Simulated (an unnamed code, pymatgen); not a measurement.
# From a powder pattern to the unit cell

The list is the powder pattern of one crystalline phase, taken with Cu Kα1 X-rays, λ = 1.54056 Å. It contains Ru, As and Li. Its calculated density is 5.37 g/cm³.

Simulated with pymatgen: kinematic powder X-ray diffraction, neutral independent atoms without anomalous dispersion, Lorentz-polarisation factor of an unpolarised beam without monochromator; no thermal factor. In this Laue class inequivalent planes fall at the same angle; a line is named by one strong member, which may differ between radiations. Listed are all lines between 10° and 80°.

```csv
2θ (°),I
14.905,100.0
25.770,1.5
29.900,91.6
30.070,0.1
40.007,75.3
45.441,51.9
45.799,0.2
48.087,29.2
52.973,0.2
53.292,28.3
55.351,15.7
55.455,0.1
62.121,20.1
62.506,1.0
66.495,0.4
68.764,12.4
72.312,0.1
72.580,11.1
74.325,12.9
```

Find the lattice, the cell and the symmetry.

The lines index on hexagonal axes, where 1/d² = 4(h² + hk + k²)/(3a²) + l²/c². Least squares over the listed lines gives 4/(3a²) = 0.083808 and 1/c² = 0.028354 Å⁻².

| 2θ (°) | 1/d² obs | hkl | 1/d² calc |
| --- | --- | --- | --- |
| 14.905 | 0.02835 | 001 | 0.02835 |
| 25.770 | 0.08381 | 100 | 0.08381 |
| 29.900 | 0.11217 | 011 | 0.11216 |
| 30.070 | 0.11342 | 002 | 0.11341 |
| 40.007 | 0.19722 | 012 | 0.19722 |
| 45.441 | 0.25143 | 110 | 0.25143 |
| 45.799 | 0.25519 | 003 | 0.25518 |
| 48.087 | 0.27978 | 111 | 0.27978 |
| 52.973 | 0.33523 | 200 | 0.33523 |
| 53.292 | 0.33899 | 103 | 0.33899 |
| 55.351 | 0.36358 | 201 | 0.36359 |
| 55.455 | 0.36484 | 112 | 0.36484 |
| 62.121 | 0.44865 | 202 | 0.44865 |
| 62.506 | 0.45366 | 004 | 0.45366 |
| 66.495 | 0.50661 | 113 | 0.50661 |
| 68.764 | 0.53747 | 104 | 0.53747 |
| 72.312 | 0.58666 | 210 | 0.58666 |
| 72.580 | 0.59042 | 023 | 0.59042 |
| 74.325 | 0.61502 | 121 | 0.61501 |

Cell: a = 3.9886 Å, c = 5.9387 Å; volume 81.8 Å³.

In the true structure no condition holds for general hkl: the lattice is primitive. The space group sets no further condition on zones or rows. Absences alone leave P3, P-3, P312, P321, P3m1, P31m, P-31m, P-3m1, P6, P-6, P6/m, P622, P6mm, P-6m2, P-62m and P6/mmm; intensities must choose among them.

The cell's mass is ρV/1.6605 = 265 u, which 1 × Li2As2Ru (264.80 u each) matches.

The pattern was computed from this structure, Li2As2Ru, P-3m1 (no. 164):

| site | atom | x | y | z |
| --- | --- | --- | --- | --- |
| 1a | Ru | 0 | 0 | 0 |
| 2d | As | 1/3 | 2/3 | 0.1895 |
| 2d | Li | 1/3 | 2/3 | 0.6546 |

A made-up structure: cell and coordinates come from a PBE relaxation of a made-up starting structure.

Wall times of the underlying runs (Li2As2Ru), all on 4 threads of Arm Neoverse V2, shared host:

| program | run | level | atoms | k-mesh | cutoff | wall time |
| --- | --- | --- | --- | --- | --- | --- |
| pymatgen | X-ray powder pattern | – | – | – | – | 1.1 s |
| unnamed code | cell relaxation | PBE | 5 | 9×9×5 | 420 eV | 14 s |

[Logs are printed without paths, hosts, clocks, repeated set-up lines and the standing remarks that a program may print on its own settings, such as how far it seeks lower states.]

[A formula made up here can match a known compound.]
